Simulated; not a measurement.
## LaBi (honeycomb monolayer): band gap by G0W0 on PBE

How far does one-shot GW move the PBE gap of LaBi (honeycomb monolayer)?

Program: an electronic-structure code. Level of theory: PBE, then G0W0 on it, plane waves, PAW. Results are calculated unless marked as measured.

## Step 1: The structure

The cell holds 2 atoms: 1 La and 1 Bi. Its edges and angles: a = 5.650 Å, b = 5.650 Å, c = 28.000 Å, α = 90.0°, β = 90.0°, γ = 120.0°. Vacuum lies along c.

Coordinates:

```cif
data_structure
_symmetry_space_group_name_H-M 'P 1'
_symmetry_Int_Tables_number 1
_cell_length_a 5.6504
_cell_length_b 5.6504
_cell_length_c 28.0000
_cell_angle_alpha 90.000
_cell_angle_beta 90.000
_cell_angle_gamma 120.000
_cell_volume 774.20
loop_
_atom_site_label
_atom_site_type_symbol
_atom_site_fract_x
_atom_site_fract_y
_atom_site_fract_z
_atom_site_occupancy
La1 La 0.33333 0.66667 0.49286 1
Bi2 Bi 0.66667 0.33333 0.50714 1
```

The start is a generated structure, not a measured one. Spin-orbit coupling is left out unless a step names it. The default PAW set here is soft_2. Its files were made with PBE. The Coulomb interaction is cut off across the vacuum.

## Step 2: Relaxation

The structure is relaxed first.

This step: DFT, PBE, plane waves, PAW.

The input, input.yaml:

```yaml
crystal:
  lattice:
    - [5.6504493963, 0.0, 0.0]
    - [-2.8252246982, 4.89343272, 0.0]
    - [0.0, 0.0, 28.0]
  atoms:
    - { symbol: La, position: [0.3333333333, 0.6666666667, 0.4928571429] }
    - { symbol: Bi, position: [0.6666666667, 0.3333333333, 0.5071428571] }
  periodic: [true, true, false]
kpoints:
  mp_grid: { grid: [6, 6, 1] }
hamiltonian:
  xc: pbe
scf:
  occupations: { method: fermi_dirac, width: 0.02 }
relax:
  f_tol: 0.01
  max_steps: 100
  cell: {}
output:
  write_density: true
  write_potential: true
  elf: true
  volumetric_format: npy
```

Run with:

```bash
dft run input.yaml --threads 4 --pin off --max-ram 13824MiB --backend cpu --events-out ev --progress --plain --runs-dir out
```

Numbers of over 12 decimals in the logs are rounded to 6 here.

Output:

```text
Engine: dft, aarch64-unknown-linux-gnu
Pseudopotentials: kind: paw
Pseudopotential: La, paw, valence charge 11, recommended cutoff 420 eV (normal), La.paw
Pseudopotential: Bi, paw, valence charge 15, recommended cutoff 420 eV (normal), Bi.paw
Functional definition: PBE
  parameter kappa = 0.804
  parameter beta = 0.066725
  exchange = pbe_x(kappa = kappa, mu = beta*pi^2/3)
  correlation = pbe_c(beta = beta)
Crystal: 2 atoms, lattice volume = 774.203 Å³
Basis set: ecut = 420 eV, 15141 PW (Γ), exchange–correlation on 80×80×384 points (8 copies of the dense FFT grid, shifted against one another)
Bands: 17, of which v1, the nominal top of the filled ones, is band 13 counted from 1 (12 counted from 0)
Symmetry: 6 space group operations
Space group: P3m1 (ITA 156), of the structure as read, at distance tolerance 9.2e-5 Å
k-points: 7 of 36 (time reversal used)
Non-local potential: La, projectors of the file, l = 0: 3, l = 1: 2, l = 2: 2, l = 3: 3
Non-local potential: Bi, projectors of the file, l = 0: 2, l = 1: 2, l = 2: 2, l = 3: 2
PAW form: soft (Blöchl's): semilocal exchange-correlation on the pseudo side does not see the compensation charge
PAW one-centre angular grid: La, 590 points (default); XC on 64 Gauss nodes
PAW one-centre angular grid: Bi, 590 points (default); XC on 64 Gauss nodes
Initial density: superposition of atomic densities (neutral atoms: chi_scale 0, normalization atom), corrected by the library's trained network
Initial wavefunctions: pseudopotential atomic-orbital guess
Functional: x = pbe(κ = 0.804, μ = 0.219515), c = pbe(β = 0.066725)
SCF iter   1: F=—  HF=-18646.399182 eV  |F-HF|=—  |Δ(HF+E_count)|=         —  Δρ=1.42e-3  dr2=3.54e-2  ethr=1.77e-3  ⟨swp⟩=7.0  Hψ=704  notcnv=0
preconditioner: auto → Resta (q_TF=auto, 1.550 Å⁻¹)  ε∞=3.7  [insulator: Δε(μ)=1.304 eV  Ē_g=2.004 eV  σ=0.020 eV  W_gap=1.00  n_scr=54 (ndim 8)  ℏωp=3.3 eV  f_vac=0.801  D(μ)=0.00/eV (n_scr^D=0)  ε∞_Penn≈3.7  vacuum switching on, ρ_ref=2.9e-4 e/Å³]
SCF iter   2: F=—  HF=-18646.397684 eV  |F-HF|=—  |Δ(HF+E_count)|=   1.50e-3  Δρ=7.56e-4  dr2=9.38e-3  ethr=1.36e-4  ⟨swp⟩=4.4  Hψ=366  notcnv=0
SCF iter   3: F=—  HF=-18646.397336 eV  |F-HF|=—  |Δ(HF+E_count)|=   3.49e-4  Δρ=3.43e-4  dr2=1.69e-3  ethr=3.61e-5  ⟨swp⟩=5.6  Hψ=246  notcnv=0  defer=2
SCF iter   4: F=—  HF=-18646.399237 eV  |F-HF|=—  |Δ(HF+E_count)|=   1.90e-3  Δρ=1.05e-4  dr2=2.51e-4  ethr=6.50e-6  ⟨swp⟩=4.0  Hψ=270  notcnv=0
SCF iter   5: F=—  HF=-18646.399513 eV  |F-HF|=—  |Δ(HF+E_count)|=   2.75e-4  Δρ=3.83e-5  dr2=5.15e-5  ethr=9.66e-7  ⟨swp⟩=4.1  Hψ=283  notcnv=0
SCF iter   6: F=—  HF=-18646.399626 eV  |F-HF|=—  |Δ(HF+E_count)|=   1.14e-4  Δρ=2.01e-5  dr2=7.83e-6  ethr=1.98e-7  ⟨swp⟩=2.9  Hψ=199  notcnv=0
SCF iter   7: F=—  HF=-18646.399620 eV  |F-HF|=—  |Δ(HF+E_count)|=   6.92e-6  Δρ=8.16e-6  dr2=2.12e-6  ethr=3.01e-8  ⟨swp⟩=3.0  Hψ=219  notcnv=0
SCF iter   8: F=—  HF=-18646.399618 eV  |F-HF|=—  |Δ(HF+E_count)|=   1.19e-6  Δρ=2.76e-6  dr2=1.25e-7  ethr=8.16e-9  ⟨swp⟩=2.6  Hψ=185  notcnv=0
SCF iter   9: F=-18646.399618 eV  HF=-18646.399618 eV  |F-HF|=7.97e-10  |Δ(HF+E_count)|=   1.80e-8  Δρ=7.88e-7  dr2=8.78e-9  ethr=3.85e-10  ⟨swp⟩=15.3  Hψ=1078  notcnv=0
SCF 1 converged in 9 iterations: F = -18646.399618 eV  dr2 = 8.78e-9
  greatest PAW one-centre occupation: 0.986 electrons in one spin orbital (limit 2), on the Bi atom at site 1 (counted from 0), in its partial waves of l = 2
relax step   1: F+E_penalty+E_count = -18646.39961829 eV  Δ(F+E_penalty+E_count) = +0.000e0 eV  max|allowed force component| = 2.967e-1 eV/Å  Δτ_max = 0.0000 Å  P = -1.929 N/m  Ω = 774.203 Å³  fix = [c, alpha, beta]  reactions: c -0.000 N/m  (9 SCF iters, dr2 threshold 1.00e-7 eV, accepted)
[...]
relax step   2: F+E_penalty+E_count = -18646.56221362 eV  Δ(F+E_penalty+E_count) = -1.626e-1 eV  max|allowed force component| = 4.781e-2 eV/Å  Δτ_max = 0.1361 Å  P = -0.909 N/m  Ω = 737.015 Å³  energy of the carried Pulay correction = +3.087e-4 eV  fix = [c, alpha, beta]  reactions: c -0.000 N/m  (8 SCF iters, dr2 threshold 2.00e-7 eV, accepted)
[...]
relax step   3: F+E_penalty+E_count = -18646.57393440 eV  Δ(F+E_penalty+E_count) = -1.172e-2 eV  max|allowed force component| = 2.960e-2 eV/Å  Δτ_max = 0.0169 Å  P = -0.739 N/m  Ω = 731.369 Å³  energy of the carried Pulay correction = +3.570e-4 eV  fix = [c, alpha, beta]  reactions: c -0.000 N/m  (6 SCF iters, dr2 threshold 2.00e-7 eV, accepted)
[...]
relax step   4: F+E_penalty+E_count = -18646.59445978 eV  Δ(F+E_penalty+E_count) = -2.053e-2 eV  max|allowed force component| = 1.138e-3 eV/Å  Δτ_max = 0.0372 Å  P = -0.000 N/m  Ω = 708.476 Å³  energy of the carried Pulay correction = +5.562e-4 eV  fix = [c, alpha, beta]  reactions: c -0.000 N/m  (8 SCF iters, dr2 threshold 2.00e-7 eV, accepted)
[...]
relax step   5: F+E_penalty+E_count = -18646.59382157 eV  Δ(F+E_penalty+E_count) = +6.382e-4 eV  max|allowed force component| = 1.125e-3 eV/Å  Δτ_max = 0.0000 Å  P = +0.001 N/m  Ω = 708.476 Å³  fix = [c, alpha, beta]  reactions: c +0.000 N/m  stress off target by 6.37e-4 N/m on what of the cell is left free  SCF on the basis re-selected at this cell (its energy is not comparable with the rows above)  (7 SCF iters)
basis re-selected at this cell: Δ(F+E_penalty+E_count) = +6.382e-4 eV, ΔP = +0.001 N/m vs the last step (what re-selecting the basis moved, of the pressure what is left beyond the Pulay correction that the steps carried, after the strain that the cell walked since its last selection, with what the two solves' SCF thresholds leave and, on support functions, any second-order correction that the steps lacked; it is no m [...]
WARN: The output density's exchange-correlation potential varies sharply where the density is thin. Do not read a vacuum level from v_tot or v_xc, or from such a field of the output density. On a cell that repeats whose density bears no net charge and no dipole along the vacuum's axis use v_es (v_loc + v_h of the components); under efield.dipole_correction with no amplitude use v_es + v_field, which holds any externa [...]
SCF converged after 7 iterations
Free energy (F): -18646.593822 eV
Harris-Foulkes:  -18646.593822 eV  (|F-HF|=3.17e-10)
Internal energy: -18646.593822 eV  (E = F + TS)
E sigma→0 (E₀):  -18646.593822 eV
Fermi energy:    -3.348733 eV
--- Per-component energies (eV) ---
  E_band       = -500.403929
  E_kinetic    = 493.478900
  E_local      = -17522.682735  (includes V_loc(G=0)·N_el)
  E_nonlocal   = 654.341153
  E_hartree    = 8256.865619
  E_xc         = -287.605522
  E_vxc        = -287.952350  (∫ρ·V_xc dr)
  E_paw        = -16081.352966  (= ΣΔE_a)
  E_vpaw       = -351.319565  (= ΣTr[D̂ρ^β])
  E_aug_tail   = -0.000436  (compensation charges beyond the density's cutoff)
  E_ewald      = 5840.362165
  E_smearing   = -0.000000  (= −TS)
  E_closure    = 0.000000  (closes the sum)
  Σ components = -18646.593822   (vs F -18646.593822, Δ=0.00e0)
--- Forces (eV/Å), atoms counted from 1 ---
  atom   1  La     0.00000000     0.00000000     0.00112560
  atom   2  Bi     0.00000000     0.00000000    -0.00112371
  max |Σ_I F_I| component: 1.88e-6 eV/Å
--- 2D stress c σ (N/m, compression-positive) ---
        0.000637       0.000000      -0.000000
        0.000000       0.000637      -0.000000
       -0.000000      -0.000000       0.000000
  P = ½ c Tr σ = 0.0006 N/m
--- Band table (eV; the first three rows and the last of 7) ---
  k-point 0: bands = [... 9 lower, -13.1718, -4.9636, -4.9636, -4.1411, -2.7302, -2.2814, -2.2814, -2.2732]
  k-point 1: bands = [... 9 lower, -13.0808, -5.0892, -4.7734, -4.2309, -2.5778, -2.3016, -2.2950, -2.2809]
  k-point 2: bands = [... 9 lower, -12.8977, -5.1836, -4.3785, -4.3067, -2.3472, -2.3220, -2.3000, -2.2763]
  k-point 6: bands = [... 9 lower, -12.7564, -4.9954, -4.4345, -4.0129, -2.4303, -2.4099, -2.3150, -2.2968]
--- Relaxed structure (4 steps of the walk, 4 accepted, 1 SCFs on fresh bases) ---
  F+E_penalty+E_count = -18646.59382157 eV   max|allowed force component| = 1.125e-3 eV/Å   (the final SCF, on the basis selected at the relaxed cell)
  cell:  # Å, volume = 708.4763 Å³
    - [5.405282, 2.7615155332253076e-11, 0]
    - [-2.702641, 4.681111, 0]
    - [0, 0, 28.0]
  atoms:
    - { symbol: La, position: [0.333333, 0.666667, 0.499651] }
    - { symbol: Bi, position: [0.666667, 0.333333, 0.500349] }
```

Run time: 17 s. Hardware: 4 threads of Arm Neoverse V1, shared host; peak memory 0.91 GiB.

Step by step:

```
step  energy less that of the first step (eV)  largest force component (eV/Å)  volume (Å³)
   1                                   0.0000                          0.2967       774.20
   2                                  -0.1626                          0.0478       737.02
   3                                  -0.1743                          0.0296       731.37
   4                                  -0.1948                          0.0011       708.48
  5*                                  -0.1942                          0.0011       708.48
```

Relaxation steps marked * repeat the geometry before them on a plane-wave basis chosen anew for their cell, so energy and pressure can jump there.

Forces are held to the 6 operations that the run works with; a distortion that breaks them can't arise in this run.

```
cell as run  before  after  change
      a (Å)   5.650  5.405  -4.3 %
      b (Å)   5.650  5.405  -4.3 %
```

The atoms that moved most (Å, along periodic axes as changes of fractional coordinates times the final cell, across vacuum about the mean position):

```
atom     dx     dy      dz  length
 La1  0.000  0.000   0.190   0.190
 Bi2  0.000  0.000  -0.190   0.190
```

The relaxed structure:

```cif
data_structure
_symmetry_space_group_name_H-M 'P 1'
_symmetry_Int_Tables_number 1
_cell_length_a 5.4053
_cell_length_b 5.4053
_cell_length_c 28.0000
_cell_angle_alpha 90.000
_cell_angle_beta 90.000
_cell_angle_gamma 120.000
_cell_volume 708.48
loop_
_atom_site_label
_atom_site_type_symbol
_atom_site_fract_x
_atom_site_fract_y
_atom_site_fract_z
_atom_site_occupancy
La1 La 0.33333 0.66667 0.49965 1
Bi2 Bi 0.66667 0.33333 0.50035 1
```

The program's warnings for this run: xc potential rough in thin density.

## Step 3: The PBE band structure

Levels along a band path and on the mesh show where this functional puts the band edges.

The cell differs from the one that the last finished run ended in (c 28.000 → 23.200 Å).

The input, input.yaml:

```yaml
crystal:
  lattice:
    - [5.4052815204, 0.0, 0.0]
    - [-2.7026407602, 4.6811111113, 0.0]
    - [0.0, 0.0, 23.2]
  atoms:
    - { symbol: La, position: [0.3333333333, 0.6666666667, 0.4995783289] }
    - { symbol: Bi, position: [0.6666666667, 0.3333333333, 0.5004216711] }
  periodic: [true, true, false]
kpoints:
  mp_grid: { grid: [3, 3, 1] }
  band_path:
    path:
      - [0, 0, 0]
      - [0.5, 0, 0]
      - [0.3333333333333, 0.3333333333333, 0]
      - [0, 0, 0]
    npoints: 10
hamiltonian:
  xc: pbe
scf:
  occupations: { method: fermi_dirac, width: 0.02 }
  n_extra_bands: 4
output:
  eigenvalues: true
  forces: true
  stress: true
  write_density: true
  write_potential: true
  elf: true
  volumetric_format: npy
```

Output:

```text
[...]
Crystal: 2 atoms, lattice volume = 587.023 Å³
Basis set: ecut = 420 eV, 11447 PW (Γ), exchange–correlation on 80×80×320 points (8 copies of the dense FFT grid, shifted against one another)
Bands: 17, of which v1, the nominal top of the filled ones, is band 13 counted from 1 (12 counted from 0)
Symmetry: 6 space group operations
[...]
k-points: 3 of 9 (time reversal used)
[...]
SCF iter   1: F=—  HF=-18646.607762 eV  |F-HF|=—  |Δ(HF+E_count)|=         —  Δρ=1.25e-3  dr2=1.68e-2  ethr=1.77e-3  ⟨swp⟩=7.7  Hψ=306  notcnv=0
[...]
SCF iter   8: F=-18646.610210 eV  HF=-18646.610210 eV  |F-HF|=7.75e-9  |Δ(HF+E_count)|=   3.30e-8  Δρ=1.17e-6  dr2=1.69e-8  ethr=3.85e-10  ⟨swp⟩=18.3  Hψ=567  notcnv=0
SCF 1 converged in 8 iterations: F = -18646.610210 eV  dr2 = 1.69e-8
[...]
NSCF: frozen V_eff on 31 k-points
[...]
SCF converged after 8 iterations
Free energy (F): -18646.610210 eV
[...]
Internal energy: -18646.610210 eV  (E = F + TS)
E sigma→0 (E₀):  -18646.610210 eV
Fermi energy:    -3.373655 eV
[...]
--- Forces (eV/Å), atoms counted from 1 ---
  atom   1  La     0.00000000    -0.00000000     0.00064141
  atom   2  Bi     0.00000000     0.00000000    -0.00059564
  max |Σ_I F_I| component: 4.58e-5 eV/Å
--- 2D stress c σ (N/m, compression-positive) ---
       -0.071053       0.000000       0.000000
        0.000000      -0.071053       0.000000
        0.000000       0.000000       0.000000
  P = ½ c Tr σ = -0.0711 N/m
--- Band table (eV) ---
  k-point 0: bands = [... 9 lower, -13.1876, -4.9738, -4.9738, -4.1501, -2.7386, -2.3094, -2.3094, -2.3023]
  k-point 1: bands = [... 9 lower, -12.9139, -5.1931, -4.3878, -4.3181, -2.3642, -2.3494, -2.3272, -2.3042]
  k-point 2: bands = [... 9 lower, -12.7728, -5.0063, -4.4442, -4.0226, -2.4400, -2.4206, -2.3429, -2.3245]
```

Run time: 5.2 s. Hardware: 4 threads; peak memory 0.75 GiB; 18 s of CPU time.

Reading the cycles: dr2 is the Hartree energy of the density residual (eV), the measure of convergence; HF is the Harris–Foulkes estimate of the energy, which meets the free energy F at convergence.

This step gave:

* filled bands: 13
* gap: 1.267 eV
* valence top at: k = (0.433, 0.133, 0.000)
* conduction bottom at: Γ
* least direct gap: 1.411 eV
* cell height: 23.2 Å
* thickness between outer atoms: 0.01957 Å
* ionisation potential (top face): 4.034 eV
* electron affinity (top face): 2.767 eV

Over mesh and path the gap is 1.267 eV, from k = (0.433, 0.133, 0.000) to k = Γ. The least direct gap found is 1.411 eV, at k = Γ. On the 3×3×1 mesh alone the same run gives 1.284 eV, so that mesh misses an edge of PBE: 1.284 − 1.267 = +0.017 eV. The program's warnings for this run: xc potential rough in thin density.

The electronic bands at the labelled points (eV, zero at the top of the highest nominally filled band):

```
  point  band 10  band 11  band 12  band 13  band 14  band 15  band 16  band 17
      Γ    -9.18    -0.97    -0.97    -0.14     1.27     1.70     1.70     1.70
halfway    -9.00    -1.16    -0.56    -0.31     1.54     1.66     1.68     1.70
      M    -8.82    -1.16    -0.44     0.00     1.65     1.68     1.70     1.71
halfway    -8.79    -1.09    -0.44     0.00     1.64     1.65     1.68     1.68
      K    -8.77    -1.00    -0.44    -0.02     1.57     1.58     1.66     1.68
halfway    -8.95    -1.17    -0.45    -0.34     1.59     1.66     1.68     1.70
      Γ    -9.18    -0.97    -0.97    -0.14     1.27     1.70     1.70     1.70
```

The electronic bands as a text plot (rows in eV, shown from -8.0 to 1.7 only):

```
    1.5 |++++++++++++++++++++++++++++++++++++++++++++++++++++++++
    1.1 |+++                                                 ++++
    0.7 |
    0.3 |
   -0.1 |*********    ******************************  ***********
   -0.5 |       *****************************************
   -0.9 |*******                  *************          ********
   -1.3 |       ******************             **********
   -1.7 |
   -2.1 |
   -2.5 |
   -2.9 |
   -3.3 |
   -3.8 |
   -4.2 |
   -4.6 |
   -5.0 |
   -5.4 |
   -5.8 |
   -6.2 |
   -6.6 |
   -7.0 |
   -7.4 |
   -7.8 |
         Γ                   M           K                      Γ
```

ELF in the ca plane at fractional y = 0.333, with atoms of Bi within 0.2 Å of it. It is the smooth field of the valence electrons, not physical close to the nuclei.

Ten even steps from '0' (0.00) to '9' (0.63), each cell a mean:
```
00000000000001246889988899986421000000000000
00000000000002357999877789997532000000000000
00000000000012457898765678987542100000000000
00000000000012457887631267887542100000000000
00000000000012457886522156887542100000000000
00000000000012457887632367887542100000000000
00000000000012457998766678997542100000000000
00000000000001357999987899997531000000000000
00000000000001235788888888876421000000000000
00000000000000012333333333332100000000000000
00000000000000000000111110000000000000000000
00000000000000000000011100000000000000000000
00000000000000000000111111000000000000000000
00000000000000012344444444443100000000000000
```
Columns run along c (16.0 Å, from fractional 0.16 to 0.84 of the cell), rows up along a (5.4 Å). Atoms in or near the plane, at fractional coordinates: Bi at (0.50, 0.67).

Valence density in the ca plane at fractional y = 0.333, with atoms of Bi within 0.2 Å of it. It is the smooth field of the valence electrons, not physical close to the nuclei.

Values in e/Å³, 8 rows by 16 columns, each cell a mean:
```
0.0 0.0 0.0 0.0 0.0 0.0 0.0 0.2 0.3 0.1 0.0 0.0 0.0 0.0 0.0 0.0
0.0 0.0 0.0 0.0 0.0 0.0 0.1 1.1 2.1 0.2 0.0 0.0 0.0 0.0 0.0 0.0
0.0 0.0 0.0 0.0 0.0 0.0 0.1 2.8 5.4 0.4 0.0 0.0 0.0 0.0 0.0 0.0
0.0 0.0 0.0 0.0 0.0 0.0 0.1 1.2 2.4 0.2 0.0 0.0 0.0 0.0 0.0 0.0
0.0 0.0 0.0 0.0 0.0 0.0 0.0 0.2 0.3 0.1 0.0 0.0 0.0 0.0 0.0 0.0
0.0 0.0 0.0 0.0 0.0 0.0 0.0 0.1 0.1 0.0 0.0 0.0 0.0 0.0 0.0 0.0
0.0 0.0 0.0 0.0 0.0 0.0 0.0 0.1 0.1 0.0 0.0 0.0 0.0 0.0 0.0 0.0
0.0 0.0 0.0 0.0 0.0 0.0 0.0 0.1 0.1 0.0 0.0 0.0 0.0 0.0 0.0 0.0
```
Columns run along c (16.0 Å, from fractional 0.16 to 0.84 of the cell), rows up along a (5.4 Å). Atoms in or near the plane, at fractional coordinates: Bi at (0.50, 0.67).

[end of part 1 of 2]

[Paths, hosts, dates, memory and timing lines, banners, echoed tables and standing remarks are left out of the program output.]

[Logs are printed without paths, hosts, clocks, repeated set-up lines and the standing remarks that a program may print on its own settings, such as how far it seeks lower states.]

[Runs of the session that timed out or met a known fault of the program may be left out.]

[Cells called generated may have been cut or substituted from an entry of the Crystallography Open Database or the Materials Project.]

[Hosts, paths, dates, database ids (printed as entryN), source tags and the programs' standing remarks are cut or masked in the printed files.]
